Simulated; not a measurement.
# SiC/AlN/NbN: a contact from a semiconductor to a metal, part 3 of 3

Wanted: barrier heights, local density of states and T(E) for SiC/AlN/NbN. The semiconductor is SiC zinc blende(111), undoped, with its far face capped by hydrogen, and the metal is NbN rock salt(111), with AlN wurtzite(0001) between them (whole bilayers). After relaxation the nearest pair at the metal is N–Al at 1.86 Å, along the normal. The common net has a side of 3.097 Å, which strains the semiconductor by +0.0 %, the layer between by -1.1 % and the metal by -0.9 %, against typed lattice constants near PBE's. The first steps treat the bulk crystals alone.

PBE DFT, plane waves, PAW files (the session's first sound run).

So far, transmission at the Fermi level (a spin, zone mean): step 5 (the contact's transmission, atomic planes in the barrier 4 …) 1.6e-4; step 6 (37 atoms, atomic planes in the barrier 8, gap between the …) 1.4e-5. Also channels of the lower lead: step 5 0.0278.

**9. A repeat with changed settings**

This step: PBE DFT, plane waves, PAW files; ballistic transmission by layer matching between semi-infinite leads; changed: scf.algorithm = "direct_min", scf.lower_state_search = "light".

System of this step: SiC/AlN/NbN. The cell holds 33 atoms: 7 C, 7 Si, 9 N, 2 Al, 7 Nb and 1 H. Cell: a = 3.097 Å, b = 3.097 Å, c = 54.413 Å, α = 90.0°, β = 90.0°, γ = 120.0°. Regions: left electrode, 14 atoms (7 C and 7 Si); barrier, 4 atoms (2 N and 2 Al); right electrode, 14 atoms (7 N and 7 Nb). Vacuum lies along c.

This run repeats an earlier one, its twin (the mis run, 4 atomic planes between the electrodes), with two settings changed (scf.algorithm, scf.lower_state_search; files written aside). It is meant to test whether the numerical route changes the result or only the time and how the run responds. Where the input is shown as a difference, that is against the step before, not the twin.

Input file input.yaml:

```yaml
crystal:
  lattice:
    - [3.097, 0.0, 0.0]
    - [-1.5485, 2.6820806755, 0.0]
    - [0.0, 0.0, 54.4134106851]
  atoms:
    - { symbol: C, position: [0.66666667, 0.33333333, 0.1488603618] }
    - { symbol: Si, position: [0.0, 0.0, 0.1604771549] }
    - { symbol: C, position: [0.0, 0.0, 0.1953318547] }
    - { symbol: Si, position: [0.33333333, 0.66666667, 0.2069486478] }
    - { symbol: C, position: [0.33333333, 0.66666667, 0.2418033477] }
    - { symbol: Si, position: [0.66666667, 0.33333333, 0.2534201408] }
    - { symbol: C, position: [0.66666667, 0.33333333, 0.2882748406] }
    - { symbol: Si, position: [0.0, 0.0, 0.2998916337] }
    - { symbol: C, position: [0.0, 0.0, 0.3347463336] }
    - { symbol: Si, position: [0.33333333, 0.66666667, 0.3463631267] }
    - { symbol: C, position: [0.33333333, 0.66666667, 0.3812178265] }
    - { symbol: Si, position: [0.66666667, 0.33333333, 0.3928346196] }
    - { symbol: C, position: [0.66666667, 0.33333333, 0.4280185555] }
    - { symbol: Si, position: [0.0, 0.0, 0.4386737863] }
    - { symbol: "N", position: [0.0, 0.0, 0.4721025859] }
    - { symbol: Al, position: [0.33333333, 0.66666667, 0.4843251027] }
    - { symbol: "N", position: [0.33333333, 0.66666667, 0.5187713365] }
    - { symbol: Al, position: [0.0, 0.0, 0.5309663412] }
    - { symbol: "N", position: [0.0, 0.0, 0.5652192518] }
    - { symbol: Nb, position: [0.33333333, 0.66666667, 0.5865879232] }
    - { symbol: "N", position: [0.66666667, 0.33333333, 0.6105215839] }
    - { symbol: Nb, position: [0.0, 0.0, 0.6342337348] }
    - { symbol: "N", position: [0.33333333, 0.66666667, 0.6579458856] }
    - { symbol: Nb, position: [0.66666667, 0.33333333, 0.6816580364] }
    - { symbol: "N", position: [0.0, 0.0, 0.7053701872] }
    - { symbol: Nb, position: [0.33333333, 0.66666667, 0.729082338] }
    - { symbol: "N", position: [0.66666667, 0.33333333, 0.7527944888] }
    - { symbol: Nb, position: [0.0, 0.0, 0.7765066396] }
    - { symbol: "N", position: [0.33333333, 0.66666667, 0.8002187905] }
    - { symbol: Nb, position: [0.66666667, 0.33333333, 0.8239309413] }
    - { symbol: "N", position: [0.0, 0.0, 0.8476430921] }
    - { symbol: Nb, position: [0.33333333, 0.66666667, 0.8713552429] }
    - { symbol: H, position: [0.66666667, 0.33333333, 0.1286447571] }
kpoints:
  mp_grid: { grid: [12, 12, 1] }
scf:
  occupations: { method: fermi_dirac, width: 0.1 }
  max_iter: 150
  algorithm: direct_min
  lower_state_search: light
hamiltonian:
  xc: pbe
efield:
  axis: 3
  dipole_correction: true
output:
  transmission:
    kmesh: [18, 18]
    e_range: [-2.5, 2.5]
    de: 0.05
    leads: [[5, 7], [25, 27]]
  dos: { projected: true, e_range: [-6, 5], de: 0.05 }
  write_potential: true
  write_density: true
  volumetric_format: npy
```

Launch:

```console
> dft run input.yaml --threads 4 --pin off --max-ram 16384MiB --backend cpu --events-out ev --progress --plain --runs-dir out
```

The job ended after 17 min (4 threads of Arm Neoverse V1, shared host; peak memory 3.4 GiB).

This step gave:

| Property | Result |
| --- | --- |
| free energy | -42640.4353 eV |
| Fermi energy | 10.36 eV |
| transmission at the Fermi level (a spin, zone mean) | 1.64e-4 |
| potential step in the lower lead | 126.7 meV |
| potential step in the upper lead | 77 meV |

One spin. Table of transmission, zone mean by energy, zero at the Fermi level:

```
energy (eV)  transmission, zone mean
      -2.50                   6.9e-4
      -2.35                   4.3e-4
      -2.25                   3.2e-4
      -2.10                   2.0e-4
      -1.95                   1.9e-4
      -1.80                   1.9e-4
      -1.70                   1.3e-4
      -1.55                   5.5e-6
      -1.40                        0
      -1.30                        0
      -1.15                        0
      -1.00                        0
      -0.90                        0
      -0.75                        0
      -0.60                        0
      -0.45                        0
      -0.35                        0
      -0.20                        0
      -0.05                   6.6e-5
       0.00                   1.6e-4
       0.05                   1.9e-4
       0.20                   5.0e-4
       0.35                   8.0e-4
       0.45                   9.3e-4
       0.60                  0.00125
       0.75                  0.00116
       0.90                  0.00145
       1.00                  0.00237
       1.15                  0.00355
       1.30                  0.00525
       1.40                  0.00723
       1.55                   0.0142
       1.70                   0.0190
       1.80                   0.0260
       1.95                   0.0357
       2.10                   0.0508
       2.25                   0.0882
       2.35                    0.100
       2.40                    0.139
       2.50                    0.137
```

One spin. Open channels, zone mean against energy, zero at the Fermi level:

```
energy (eV)  lower lead  upper lead
     -2.400       0.769        0.75
     -2.200       0.620       0.824
     -2.000       0.435       0.975
     -1.800       0.287        1.07
     -1.600      0.0648        1.11
     -1.400           0        1.20
     -1.200           0        1.31
     -1.000           0        1.46
     -0.800           0         1.5
     -0.600           0        1.57
     -0.400           0        1.74
     -0.200           0        1.78
      0.000      0.0278        1.69
      0.200      0.0648        1.80
      0.400       0.120        1.93
      0.600       0.176        2.04
      0.800       0.213        2.21
      1.000       0.306        2.30
      1.200       0.343        2.45
      1.400       0.361        2.51
      1.600       0.472        2.19
      1.800       0.565        2.25
      2.000       0.602        2.12
      2.200       0.639        1.74
      2.400       0.843        1.53
```

Transmission over k1 and k2. At 0.0000 eV from the Fermi level.

Values in units of 1e-3, 12 rows by 16 columns, each cell a mean:
```
0.4 2.6 0.0 0.0 0.0 0.0 0.0 0.0 3.0 0.0 0.0 0.0 0.0 0.0 0.0 0.0
0.0 0.0 0.0 0.0 0.0 0.0 0.0 0.0 0.0 0.0 0.0 0.0 0.0 0.0 0.0 0.0
0.0 0.0 0.0 0.0 0.0 0.0 0.0 0.0 0.0 0.0 0.0 0.0 0.0 0.0 0.0 0.0
0.0 0.0 0.0 0.0 0.0 0.0 0.0 0.0 0.0 0.0 0.0 0.0 0.0 0.0 0.0 0.0
0.0 0.0 0.0 0.0 0.0 0.0 0.0 0.0 0.0 0.0 0.0 0.0 0.0 0.0 0.0 0.0
4.8 2.6 0.0 0.0 0.0 0.0 0.0 0.0 0.0 0.0 0.0 0.0 0.0 0.0 0.0 3.0
0.0 0.0 0.0 0.0 0.0 0.0 0.0 0.0 0.0 0.0 0.0 0.0 0.0 0.0 0.0 0.0
0.0 0.0 0.0 0.0 0.0 0.0 0.0 0.0 0.0 0.0 0.0 0.0 0.0 0.0 0.0 0.0
0.0 0.0 0.0 0.0 0.0 0.0 0.0 0.0 0.0 0.0 0.0 0.0 0.0 0.0 0.0 0.0
0.0 0.0 0.0 0.0 0.0 0.0 0.0 0.0 0.0 0.0 0.0 0.0 0.0 0.0 0.0 0.0
0.0 0.0 0.0 0.0 0.0 0.0 0.0 0.0 1.5 0.0 0.0 0.0 0.0 0.0 0.0 1.5
4.5 0.0 0.0 0.0 0.0 0.0 0.0 0.0 6.0 0.0 0.0 0.0 0.0 0.0 0.0 1.5
```
Columns: k1 (b1) from -0.5 to 0.444; rows upwards: k2 (b2) from -0.5 to 0.444.

Projected DOS an atom over height of the atomic layer and energy from the Fermi level. Layers: H C Si C Si C Si C Si C Si C Si C Si N Al N Al N Nb N Nb N Nb N Nb N Nb N Nb N Nb; projections on atoms miss part of the total, and the computed bands can run out at the top of the range; a column is the mean of 3 neighbouring layers, the last of those left over.

Ten even steps from '0' (0.00 states/eV) to '9' (1.48 states/eV), each cell a mean:
```
00000001111
11212123434
12212123334
11222122323
10112243534
01111144858
00001035959
00000034748
00000023535
00000022325
00000022325
00000011225
00000011214
00000001112
12110001112
24230000101
24241161000
24342320000
24332541110
24343532222
22232534344
22222549897
```
Columns: height of the atomic layer (Å) from 7.94 to 46.1 (not evenly spaced); rows upwards: energy from the Fermi level (eV) from -6 to 5.

The mean transmission between -2.50 and +2.50 eV is 0.0120 against 0.0120 in the twin: no change within 1 %, at 3.8 times the CPU time. At one or more of this run's solves the program warned of density in the dipole ramp over its bound, where dipole, forces and levels can be off.

**10. Results**

```json
{
  "valence edge of the semiconductor lead against the Fermi level, 4 planes": "-1.55 eV",
  "conduction edge of the semiconductor lead against the Fermi level, 4 planes": "-0.15 eV",
  "valence edge of the semiconductor lead against the Fermi level, 8 planes": "-1.55 eV",
  "conduction edge of the semiconductor lead against the Fermi level, 8 planes": "-0.15 eV",
  "valence edge of the semiconductor lead against the Fermi level, 12 planes": "-1.55 eV",
  "conduction edge of the semiconductor lead against the Fermi level, 12 planes": "-0.15 eV"
}
```

The metal's Fermi level lies inside the conduction band of the semiconductor (edges at -1.55 and -0.15 eV), so no Schottky barrier is left for electrons in the semiconductor, and the layer between limits the current. The edges are read from the typed mesh and energy grid, to 0.05 eV at best; the semiconductor's potential still steps by 127 meV a period, so they depend on where the lead is cut. Adding 8 atomic planes to the layer under the metal moves the conduction edge by +0.00 eV, about one grid step or less. The semiconductor is undoped and only a few nanometres thick, with its far face capped by hydrogen. A semilocal functional narrows gaps, and the two barriers add up to the gap, so their sum is too small. No spin-orbit coupling, phonons, disorder or image charges enter; the interfaces are ordered, one cell wide and lattice-matched by strain. Semilocal gaps are too small, which can bring a band edge of the barrier nearer to the Fermi level than it is.

[Logs are printed without paths, hosts, clocks, repeated set-up lines and the standing remarks that a program may print on its own settings, such as how far it seeks lower states.]

[Hosts, paths, dates, database ids (printed as entryN), source tags and the programs' standing remarks are cut or masked in the printed files.]
